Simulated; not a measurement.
## A single-molecule junction: 2,6-anthracene with thiolate ends, between Au (111) faces with adatoms

Where do the molecule's levels lie against the Fermi level, and what passes?

Program: an electronic-structure code. Level of theory: DFT PBE, plane waves, PAW; relaxation of a junction, electrodes held but for their tips, in the first sound run; inputs show where later runs differ. Results are calculated unless marked as measured.

### 1. The structure

The cell holds 71 atoms: 47 Au, 2 S, 14 C and 8 H. Cell: a = 8.825 Å, b = 8.825 Å, c = 26.841 Å, α = 90.0°, β = 90.0°, γ = 60.0°. Electrodes: Au (111) 3x3 face with an adatom; the apex atoms were set 12.766 Å apart; the free molecule is Sc1ccc2cc3cc(S)ccc3cc2c1. Regions: lower lead, 28 atoms (28 Au); bridge, 24 atoms (2 S, 14 C and 8 H); upper lead, 19 atoms (19 Au). The structure is stacked along c, and the current runs across the ab planes.

### 2. Relaxation of the scattering region

The bridge and the electrodes' tips relax, while 45 atoms stay at the lead's spacing, so that the ends still repeat as a lead.

Input file input.yaml:

```yaml
crystal:
  lattice:
    - [8.8246926292, 0.0, 0.0]
    - [4.4123463146, 7.6424079975, 0.0]
    - [0.0, 0.0, 26.8408129822]
  atoms:
    - { symbol: Au, position: [0.833333333, 0.833333333, 0.0] }
    - { symbol: Au, position: [0.833333333, 0.166666667, 0.0] }
    - { symbol: Au, position: [0.833333333, 0.5, 0.0] }
    - { symbol: Au, position: [0.166666667, 0.833333333, 0.0] }
    - { symbol: Au, position: [0.166666667, 0.166666667, 0.0] }
    - { symbol: Au, position: [0.166666667, 0.5, 0.0] }
    - { symbol: Au, position: [0.5, 0.833333333, 0.0] }
    - { symbol: Au, position: [0.5, 0.166666667, 0.0] }
    - { symbol: Au, position: [0.5, 0.5, 0.0] }
    - { symbol: Au, position: [0.944444444, 0.944444444, 0.089482279] }
    - { symbol: Au, position: [0.944444444, 0.277777778, 0.089482279] }
    - { symbol: Au, position: [0.944444444, 0.611111111, 0.089482279] }
    - { symbol: Au, position: [0.277777778, 0.944444444, 0.089482279] }
    - { symbol: Au, position: [0.277777778, 0.277777778, 0.089482279] }
    - { symbol: Au, position: [0.277777778, 0.611111111, 0.089482279] }
    - { symbol: Au, position: [0.611111111, 0.944444444, 0.089482279] }
    - { symbol: Au, position: [0.611111111, 0.277777778, 0.089482279] }
    - { symbol: Au, position: [0.611111111, 0.611111111, 0.089482279] }
    - { symbol: Au, position: [0.055555556, 0.055555556, 0.178964558] }
    - { symbol: Au, position: [0.055555556, 0.388888889, 0.178964558] }
    - { symbol: Au, position: [0.055555556, 0.722222222, 0.178964558] }
    - { symbol: Au, position: [0.388888889, 0.055555556, 0.178964558] }
    - { symbol: Au, position: [0.388888889, 0.388888889, 0.178964558] }
    - { symbol: Au, position: [0.388888889, 0.722222222, 0.178964558] }
    - { symbol: Au, position: [0.722222222, 0.055555556, 0.178964558] }
    - { symbol: Au, position: [0.722222222, 0.388888889, 0.178964558] }
    - { symbol: Au, position: [0.722222222, 0.722222222, 0.178964558] }
    - { symbol: Au, position: [0.5, 0.5, 0.262183078] }
    - { symbol: S, position: [0.420827141, 0.321064117, 0.305049979] }
    - { symbol: C, position: [0.518718285, 0.322109609, 0.362915265] }
    - { symbol: C, position: [0.677166699, 0.321157877, 0.364244979] }
    - { symbol: C, position: [0.753203664, 0.321079802, 0.409915444] }
    - { symbol: C, position: [0.672222984, 0.321417134, 0.45495774] }
    - { symbol: C, position: [0.747101678, 0.321385101, 0.501139645] }
    - { symbol: C, position: [0.666169128, 0.321478728, 0.546220518] }
    - { symbol: C, position: [0.741060468, 0.321509172, 0.592443798] }
    - { symbol: C, position: [0.659172998, 0.322111501, 0.637084745] }
    - { symbol: C, position: [0.501676399, 0.321159796, 0.635755052] }
    - { symbol: C, position: [0.425717726, 0.321081177, 0.59008459] }
    - { symbol: C, position: [0.506361337, 0.321417773, 0.545042274] }
    - { symbol: C, position: [0.431514987, 0.321385069, 0.498860363] }
    - { symbol: C, position: [0.512354204, 0.321478072, 0.453779487] }
    - { symbol: C, position: [0.437432739, 0.321507839, 0.407556198] }
    - { symbol: S, position: [0.758109441, 0.321066792, 0.694949982] }
    - { symbol: H, position: [0.743634229, 0.319762065, 0.330003842] }
    - { symbol: H, position: [0.876869245, 0.320332048, 0.410029124] }
    - { symbol: H, position: [0.870538164, 0.321210935, 0.502030316] }
    - { symbol: H, position: [0.864515771, 0.321159433, 0.593598209] }
    - { symbol: H, position: [0.436604457, 0.319764605, 0.6699962] }
    - { symbol: H, position: [0.302799802, 0.32033365, 0.589970927] }
    - { symbol: H, position: [0.308252729, 0.32121081, 0.497969699] }
    - { symbol: H, position: [0.314327133, 0.321157906, 0.406401772] }
    - { symbol: Au, position: [0.5, 0.5, 0.737816922] }
    - { symbol: Au, position: [0.277777778, 0.277777778, 0.821035442] }
    - { symbol: Au, position: [0.277777778, 0.611111111, 0.821035442] }
    - { symbol: Au, position: [0.277777778, 0.944444444, 0.821035442] }
    - { symbol: Au, position: [0.611111111, 0.277777778, 0.821035442] }
    - { symbol: Au, position: [0.611111111, 0.611111111, 0.821035442] }
    - { symbol: Au, position: [0.611111111, 0.944444444, 0.821035442] }
    - { symbol: Au, position: [0.944444444, 0.277777778, 0.821035442] }
    - { symbol: Au, position: [0.944444444, 0.611111111, 0.821035442] }
    - { symbol: Au, position: [0.944444444, 0.944444444, 0.821035442] }
    - { symbol: Au, position: [0.388888889, 0.388888889, 0.910517721] }
    - { symbol: Au, position: [0.388888889, 0.722222222, 0.910517721] }
    - { symbol: Au, position: [0.388888889, 0.055555556, 0.910517721] }
    - { symbol: Au, position: [0.722222222, 0.388888889, 0.910517721] }
    - { symbol: Au, position: [0.722222222, 0.722222222, 0.910517721] }
    - { symbol: Au, position: [0.722222222, 0.055555556, 0.910517721] }
    - { symbol: Au, position: [0.055555556, 0.388888889, 0.910517721] }
    - { symbol: Au, position: [0.055555556, 0.722222222, 0.910517721] }
    - { symbol: Au, position: [0.055555556, 0.055555556, 0.910517721] }
kpoints:
  mp_grid: { grid: [2, 2, 1] }
scf:
  occupations: { method: fermi_dirac, width: 0.1 }
hamiltonian:
  xc: pbe
relax:
  constraints:
    - { sites: [0, 1, 2, 3, 4, 5, 6, 7, 8, 9, 10, 11, 12, 13, 14, 15, 16, 17, 18, 19, 20, 21, 22, 23, 24, 25, 26, 53, 54, 55, 56, 57, 58, 59, 60, 61, 62, 63, 64, 65, 66, 67, 68, 69, 70] }
  f_tol: 0.05
  max_steps: 35
```

Command:

```
$ dft run input.yaml --threads 4 --pin off --max-ram 16384MiB --backend cpu --events-out ev --progress --plain --runs-dir out
```

Numbers of over 12 decimals in the logs are rounded to 6 here.

Log:

```text
Engine: dft, aarch64-unknown-linux-gnu
Pseudopotentials: kind: paw
Pseudopotential: Au, paw, valence charge 19, recommended cutoff 420 eV (normal), Au.paw
Pseudopotential: S, paw, valence charge 6, recommended cutoff 420 eV (normal), S.paw
Pseudopotential: C, paw, valence charge 4, recommended cutoff 420 eV (normal), C.paw
Pseudopotential: H, paw, valence charge 1, recommended cutoff 420 eV (normal), H.paw
Functional definition: PBE
  parameter kappa = 0.804
  parameter beta = 0.066725
  exchange = pbe_x(kappa = kappa, mu = beta*pi^2/3)
  correlation = pbe_c(beta = beta)
Crystal: 71 atoms, lattice volume = 1810.195 Å³
Basis set: ecut = 420 eV, 35447 PW (Γ), exchange–correlation on 120×120×360 points (8 copies of the dense FFT grid, shifted against one another)
Bands: 582, of which v1, the nominal top of the filled ones, is band 485 counted from 1 (484 counted from 0)
Symmetry: 1 space group operations
Space group: P1 (ITA 1), of the structure as read, at distance tolerance 1.2e-4 Å
k-points: 4
Non-local potential: Au, projectors of the file, l = 0: 3, l = 1: 2, l = 2: 2, l = 3: 1
Non-local potential: S, projectors of the file, l = 0: 2, l = 1: 2, l = 2: 2
Non-local potential: C, projectors of the file, l = 0: 2, l = 1: 2, l = 2: 1
Non-local potential: H, projectors of the file, l = 0: 2, l = 1: 1
PAW form: soft (Blöchl's): semilocal exchange-correlation on the pseudo side does not see the compensation charge
PAW one-centre angular grid: Au, 590 points (default); XC on 64 Gauss nodes
PAW one-centre angular grid: S, 110 points (default); XC on 64 Gauss nodes
PAW one-centre angular grid: C, 110 points (default); XC on 64 Gauss nodes
PAW one-centre angular grid: H, 110 points (default); XC on 64 Gauss nodes
Initial density: superposition of atomic densities (neutral atoms: chi_scale 0, normalization atom), corrected by the library's trained network
Initial wavefunctions: pseudopotential atomic-orbital guess
Functional: x = pbe(κ = 0.804, μ = 0.219515), c = pbe(β = 0.066725)
SCF iter   1: F=—  HF=-623453.448683 eV  |F-HF|=—  |Δ(HF+E_count)|=         —  Δρ=4.36e-3  dr2=6.28e0  ethr=1.77e-3  ⟨swp⟩=6.0  Hψ=8902  notcnv=0  defer=85
preconditioner: auto → LDOS  [metal: Δε(μ)=0.045 eV  Ē_g=8.960 eV  σ=0.100 eV  W_gap=0.11  n_scr=434 (ndim 8)  ℏωp=21.3 eV  f_vac=0.393  D(μ)=34.03/eV (n_scr^D=212)  β→1.0]
SCF iter   2: F=—  HF=-623453.418562 eV  |F-HF|=—  |Δ(HF+E_count)|=   3.01e-2  Δρ=5.32e-3  dr2=5.61e0  ethr=6.48e-4  ⟨swp⟩=2.0  Hψ=2755  notcnv=0  defer=257
SCF iter   3: F=—  HF=-623453.183456 eV  |F-HF|=—  |Δ(HF+E_count)|=   2.35e-1  Δρ=1.16e-3  dr2=2.22e-1  ethr=5.79e-4  ⟨swp⟩=1.0  Hψ=2680  notcnv=0  defer=254
SCF iter   4: F=—  HF=-623453.178381 eV  |F-HF|=—  |Δ(HF+E_count)|=   5.07e-3  Δρ=7.75e-4  dr2=4.12e-2  ethr=2.30e-5  ⟨swp⟩=2.2  Hψ=3193  notcnv=0  defer=254
SCF iter   5: F=—  HF=-623453.175612 eV  |F-HF|=—  |Δ(HF+E_count)|=   2.77e-3  Δρ=4.35e-4  dr2=3.88e-2  ethr=4.25e-6  ⟨swp⟩=2.0  Hψ=3294  notcnv=0  defer=254
SCF iter   6: F=—  HF=-623453.173728 eV  |F-HF|=—  |Δ(HF+E_count)|=   1.88e-3  Δρ=1.58e-4  dr2=1.81e-3  ethr=4.00e-6  ⟨swp⟩=1.2  Hψ=2189  notcnv=0  defer=253
SCF iter   7: F=—  HF=-623453.173504 eV  |F-HF|=—  |Δ(HF+E_count)|=   2.23e-4  Δρ=6.90e-5  dr2=2.04e-4  ethr=1.87e-7  ⟨swp⟩=2.0  Hψ=3311  notcnv=0  defer=253
SCF iter   8: F=-623453.173426 eV  HF=-623453.173472 eV  |F-HF|=4.59e-5  |Δ(HF+E_count)|=   3.24e-5  Δρ=3.09e-5  dr2=5.39e-5  ethr=6.45e-9  ⟨swp⟩=2.5  Hψ=7575  notcnv=0
SCF 1 converged in 8 iterations: F = -623453.173426 eV  dr2 = 5.39e-5
  greatest PAW one-centre occupation: 1.000 electrons in one spin orbital (limit 2), on the Au atom at site 54 (counted from 0), in its partial waves of l = 0
relax step   1: F+E_penalty+E_count = -623453.17342601 eV  Δ(F+E_penalty+E_count) = +0.000e0 eV  max|allowed force component| = 1.694e0 eV/Å  Δτ_max = 0.0000 Å  (8 SCF iters, dr2 threshold 6.25e-5 eV, accepted)
Initial density: handed on by an earlier stage of this run
Initial wavefunctions: those handed on with the density
iter 1 solved again at ethr=2.91e-5 eV; its pass at ethr=3.10e-3 eV (dr2=2.82e-1 eV) is discarded
SCF iter   1: F=—  HF=-623453.484827 eV  |F-HF|=—  |Δ(HF+E_count)|=         —  Δρ=4.58e-3  dr2=2.44e-1  ethr=2.91e-5  ⟨swp⟩=2.0  Hψ=8559  notcnv=0  defer=265
preconditioner: auto → LDOS  [metal: Δε(μ)=0.004 eV  Ē_g=9.033 eV  σ=0.100 eV  W_gap=0.01  n_scr=434 (ndim 8)  ℏωp=21.3 eV  f_vac=0.394  D(μ)=33.13/eV (n_scr^D=188)  β→1.0]
SCF iter   2: F=—  HF=-623453.459352 eV  |F-HF|=—  |Δ(HF+E_count)|=   2.55e-2  Δρ=2.03e-3  dr2=1.23e-1  ethr=2.52e-5  ⟨swp⟩=3.0  Hψ=4852  notcnv=0  defer=265
SCF iter   3: F=—  HF=-623453.424580 eV  |F-HF|=—  |Δ(HF+E_count)|=   3.48e-2  Δρ=6.06e-4  dr2=1.10e-2  ethr=1.27e-5  ⟨swp⟩=3.0  Hψ=4265  notcnv=0  defer=265
SCF iter   4: F=—  HF=-623453.423338 eV  |F-HF|=—  |Δ(HF+E_count)|=   1.24e-3  Δρ=1.94e-4  dr2=1.23e-3  ethr=1.13e-6  ⟨swp⟩=3.0  Hψ=3970  notcnv=0  defer=265
SCF iter   5: F=—  HF=-623453.423127 eV  |F-HF|=—  |Δ(HF+E_count)|=   2.10e-4  Δρ=5.88e-5  dr2=1.39e-4  ethr=1.27e-7  ⟨swp⟩=2.8  Hψ=3293  notcnv=0  defer=265
SCF iter   6: F=-623453.423101 eV  HF=-623453.423121 eV  |F-HF|=2.01e-5  |Δ(HF+E_count)|=   6.15e-6  Δρ=2.73e-5  dr2=2.63e-5  ethr=1.03e-8  ⟨swp⟩=2.0  Hψ=7435  notcnv=0
SCF 2 converged in 6 iterations: F = -623453.423101 eV  dr2 = 2.63e-5
relax step   2: F+E_penalty+E_count = -623453.42310114 eV  Δ(F+E_penalty+E_count) = -2.497e-1 eV  max|allowed force component| = 8.509e-1 eV/Å  Δτ_max = 0.1950 Å  (6 SCF iters, dr2 threshold 1.00e-4 eV, accepted)
SCF iter   1: F=—  HF=-623453.625549 eV  |F-HF|=—  |Δ(HF+E_count)|=         —  Δρ=5.33e-3  dr2=3.26e-1  ethr=1.57e-4  ⟨swp⟩=4.2  Hψ=5640  notcnv=0  defer=270
preconditioner: auto → LDOS  [metal: Δε(μ)=0.005 eV  Ē_g=9.053 eV  σ=0.100 eV  W_gap=0.01  n_scr=434 (ndim 8)  ℏωp=21.3 eV  f_vac=0.394  D(μ)=33.48/eV (n_scr^D=188)  β→1.0]
SCF iter   2: F=—  HF=-623453.589423 eV  |F-HF|=—  |Δ(HF+E_count)|=   3.61e-2  Δρ=2.31e-3  dr2=1.65e-1  ethr=3.37e-5  ⟨swp⟩=3.0  Hψ=5098  notcnv=0  defer=272
SCF iter   3: F=—  HF=-623453.532490 eV  |F-HF|=—  |Δ(HF+E_count)|=   5.69e-2  Δρ=4.08e-4  dr2=3.01e-3  ethr=1.70e-5  ⟨swp⟩=3.0  Hψ=4455  notcnv=0  defer=272
SCF iter   4: F=—  HF=-623453.533235 eV  |F-HF|=—  |Δ(HF+E_count)|=   7.45e-4  Δρ=2.02e-4  dr2=1.05e-3  ethr=3.11e-7  ⟨swp⟩=3.0  Hψ=4370  notcnv=0  defer=270
SCF iter   5: F=—  HF=-623453.532985 eV  |F-HF|=—  |Δ(HF+E_count)|=   2.50e-4  Δρ=3.35e-5  dr2=3.56e-5  ethr=1.09e-7  ⟨swp⟩=2.8  Hψ=3239  notcnv=0  defer=270
[...]
E_smearing   = -1.056926  (= −TS)
  E_closure    = -0.000000  (closes the sum)
  Σ components = -623453.733247   (vs F -623453.733247, Δ=0.00e0)
--- Forces (eV/Å), atoms counted from 1 ---
  atom   1  Au    -0.01624478     0.00193633    -0.01636570
  atom   2  Au    -0.00382235     0.00402607     0.00046080
  atom   3  Au     0.01229136    -0.00522410     0.00407795
  atom   4  Au    -0.00112851     0.00424219    -0.00034293
  atom   5  Au     0.01405311     0.01162072     0.01613698
  atom   6  Au    -0.01586744    -0.00890651    -0.00028923
  atom   7  Au     0.01318675     0.01564291    -0.00012274
  atom   8  Au    -0.00590489    -0.01416884    -0.00358569
  atom   9  Au     0.00607312    -0.00961963     0.00395370
  atom  10  Au     0.00195936    -0.00201138    -0.23112332
  atom  11  Au    -0.07141521     0.02506496    -0.17426336
  atom  12  Au    -0.01443419     0.02732540    -0.22433563
  atom  13  Au    -0.01341421    -0.08276085    -0.16786079
  atom  14  Au     0.07189894     0.02768413    -0.15607368
  atom  15  Au     0.01562197     0.01753459    -0.31188330
  atom  16  Au     0.00921515    -0.01449836    -0.21182723
  atom  17  Au     0.00372682     0.00569620    -0.29933352
  atom  18  Au    -0.00534046     0.00275296    -0.35350596
  atom  19  Au    -0.01377127     0.01987484     0.07907129
  atom  20  Au     0.00001636    -0.01122616     0.11768240
  atom  21  Au    -0.08882267     0.05324840     0.12432710
  atom  22  Au     0.00644943     0.02759809     0.09658817
  atom  23  Au    -0.52192414    -0.29411955    -0.28213654
  atom  24  Au     0.13491089     0.33278181     0.21975371
  atom  25  Au     0.00433475    -0.13703247     0.10864372
  atom  26  Au     0.32354577    -0.06536736     0.17011190
  atom  27  Au     0.04974345     0.02572992     0.16619569
  atom  28  Au    -0.00843658    -0.01281378     0.01751774
  atom  29  S      0.01346304     0.01064834    -0.01734629
  atom  30  C      0.01115996     0.00674168    -0.00122287
  atom  31  C     -0.00804684     0.00452781    -0.00963308
  atom  32  C     -0.00749880    -0.00703490     0.00132489
  atom  33  C     -0.00080792    -0.00132689    -0.00324535
  atom  34  C     -0.00756706    -0.00522400    -0.00105446
  atom  35  C      0.00277315     0.00344849     0.00258793
  atom  36  C     -0.00516803    -0.00668681     0.00486054
  atom  37  C      0.01238682     0.00769946    -0.01416320
  atom  38  C     -0.00114989    -0.00103838     0.00295592
  atom  39  C     -0.00012754    -0.00069048     0.00007760
  atom  40  C      0.00612499     0.00622976     0.00554338
[...]
atom  60  Au     0.11987621    -0.07255386    -0.13402451
  atom  61  Au    -0.02840362     0.00667852    -0.09031407
  atom  62  Au    -0.01415076     0.02394626    -0.07506995
  atom  63  Au     0.00010739     0.01106426     0.34294763
  atom  64  Au    -0.01694876    -0.00865546     0.32481901
  atom  65  Au    -0.02476167     0.02363192     0.21999542
  atom  66  Au    -0.01363056     0.00993064     0.28599662
  atom  67  Au    -0.06137673    -0.05195937     0.16083358
  atom  68  Au     0.01809771     0.07378070     0.16420448
  atom  69  Au     0.01067075    -0.01366542     0.21401705
  atom  70  Au     0.07516484    -0.03048186     0.16953236
  atom  71  Au     0.00558207    -0.00644541     0.23086782
  max |Σ_I F_I| component: 9.92e-5 eV/Å
--- Relaxed structure (25 steps of the walk, 25 accepted, 0 SCFs on fresh bases) ---
  F+E_penalty+E_count = -623453.73324698 eV   max|allowed force component| = 1.752e-2 eV/Å
  atoms:
    - { symbol: Au, position: [0.833333, 0.833333, 0.0] }
    - { symbol: Au, position: [0.833333, 0.166667, 0.0] }
    - { symbol: Au, position: [0.833333, 0.500000, 0.0] }
    - { symbol: Au, position: [0.166667, 0.833333, 0.0] }
    - { symbol: Au, position: [0.166666667, 0.166667, 0.0] }
    - { symbol: Au, position: [0.166667, 0.500000, 0.0] }
    - { symbol: Au, position: [0.500000, 0.833333, 0.0] }
    - { symbol: Au, position: [0.500000, 0.166667, 0.0] }
    - { symbol: Au, position: [0.5, 0.500000, 0.0] }
    - { symbol: Au, position: [0.944444, 0.944444, 0.089482] }
    - { symbol: Au, position: [0.944444, 0.277777778, 0.089482] }
    - { symbol: Au, position: [0.944444, 0.611111111, 0.089482] }
    - { symbol: Au, position: [0.277778, 0.944444, 0.089482] }
    - { symbol: Au, position: [0.277778, 0.277777778, 0.089482] }
    - { symbol: Au, position: [0.277778, 0.611111111, 0.089482] }
    - { symbol: Au, position: [0.611111, 0.944444, 0.089482] }
    - { symbol: Au, position: [0.611111111, 0.277777778, 0.089482] }
    - { symbol: Au, position: [0.611111, 0.611111111, 0.089482] }
    - { symbol: Au, position: [0.055556, 0.055556, 0.178965] }
    - { symbol: Au, position: [0.055556, 0.388889, 0.178965] }
    - { symbol: Au, position: [0.055556, 0.722222222, 0.178965] }
    - { symbol: Au, position: [0.388888889, 0.055556, 0.178965] }
    - { symbol: Au, position: [0.388889, 0.388889, 0.178965] }
    - { symbol: Au, position: [0.388888889, 0.722222222, 0.178965] }
    - { symbol: Au, position: [0.722222, 0.055556, 0.178965] }
    - { symbol: Au, position: [0.722222, 0.388889, 0.178965] }
    - { symbol: Au, position: [0.722222, 0.722222222, 0.178965] }
    - { symbol: Au, position: [0.491099, 0.503547, 0.258866] }
    - { symbol: S, position: [0.452475, 0.342135, 0.319796] }
    - { symbol: C, position: [0.596011, 0.302791, 0.368579] }
    - { symbol: C, position: [0.723844, 0.357485, 0.368553] }
    - { symbol: C, position: [0.812235, 0.349328, 0.411199] }
    - { symbol: C, position: [0.775575, 0.291223, 0.456977] }
    - { symbol: C, position: [0.835413, 0.315119, 0.502591] }
    - { symbol: C, position: [0.774765, 0.283299, 0.547799] }
    - { symbol: C, position: [0.800533, 0.346286, 0.593323] }
    - { symbol: C, position: [0.714461, 0.342038, 0.636375] }
    - { symbol: C, position: [0.621355, 0.247858, 0.636191] }
    - { symbol: C, position: [0.600417, 0.178818, 0.592876] }
    - { symbol: C, position: [0.666129, 0.203417, 0.546736] }
    - { symbol: C, position: [0.615734, 0.168708, 0.500999] }
    - { symbol: C, position: [0.658575, 0.220860, 0.455985] }
    - { symbol: C, position: [0.575187, 0.223862, 0.411013] }
    - { symbol: S, position: [0.714712, 0.466401, 0.686397] }
    - { symbol: H, position: [0.745838, 0.409713, 0.334188] }
    - { symbol: H, position: [0.906479, 0.395160, 0.411280] }
    - { symbol: H, position: [0.919390, 0.373254, 0.503648] }
    - { symbol: H, position: [0.875843, 0.413703, 0.593792] }
    - { symbol: H, position: [0.564018, 0.236094, 0.670949] }
    - { symbol: H, position: [0.525619, 0.110826, 0.592666] }
    - { symbol: H, position: [0.529511, 0.113137, 0.499958] }
    - { symbol: H, position: [0.481880, 0.176888, 0.410568] }
    - { symbol: Au, position: [0.497051, 0.504706, 0.741457] }
    - { symbol: Au, position: [0.277778, 0.277777778, 0.821035442] }
    - { symbol: Au, position: [0.277778, 0.611111111, 0.821035442] }
    - { symbol: Au, position: [0.277778, 0.944444, 0.821035442] }
    - { symbol: Au, position: [0.611111111, 0.277777778, 0.821035442] }
    - { symbol: Au, position: [0.611111, 0.611111111, 0.821035442] }
    - { symbol: Au, position: [0.611111, 0.944444, 0.821035442] }
    - { symbol: Au, position: [0.944444, 0.277777778, 0.821035442] }
    - { symbol: Au, position: [0.944444, 0.611111111, 0.821035442] }
    - { symbol: Au, position: [0.944444, 0.944444, 0.821035442] }
    - { symbol: Au, position: [0.388889, 0.388889, 0.910517721] }
    - { symbol: Au, position: [0.388888889, 0.722222222, 0.910517721] }
    - { symbol: Au, position: [0.388888889, 0.055556, 0.910517721] }
    - { symbol: Au, position: [0.722222, 0.388889, 0.910517721] }
    - { symbol: Au, position: [0.722222, 0.722222222, 0.910517721] }
    - { symbol: Au, position: [0.722222, 0.055556, 0.910517721] }
    - { symbol: Au, position: [0.055556, 0.388889, 0.910517721] }
    - { symbol: Au, position: [0.055556, 0.722222222, 0.910517721] }
    - { symbol: Au, position: [0.055556, 0.055556, 0.910517721] }
[key lines of the parts left out:]
SCF converged after 8 iterations
Free energy (F): -623453.733247 eV
Fermi energy:    7.463081 eV
```

It took 44 min on 4 threads of Arm Neoverse V1, shared host; peak memory 9.2 GiB; 2.9 h of CPU time.

This run has no spin polarisation although its electron count is odd.

[end of part 1 of 3]

[Logs are printed without paths, hosts, clocks, repeated set-up lines and the standing remarks that a program may print on its own settings, such as how far it seeks lower states.]

[Hosts, paths, dates, database ids (printed as entryN), source tags and the programs' standing remarks are cut or masked in the printed files.]
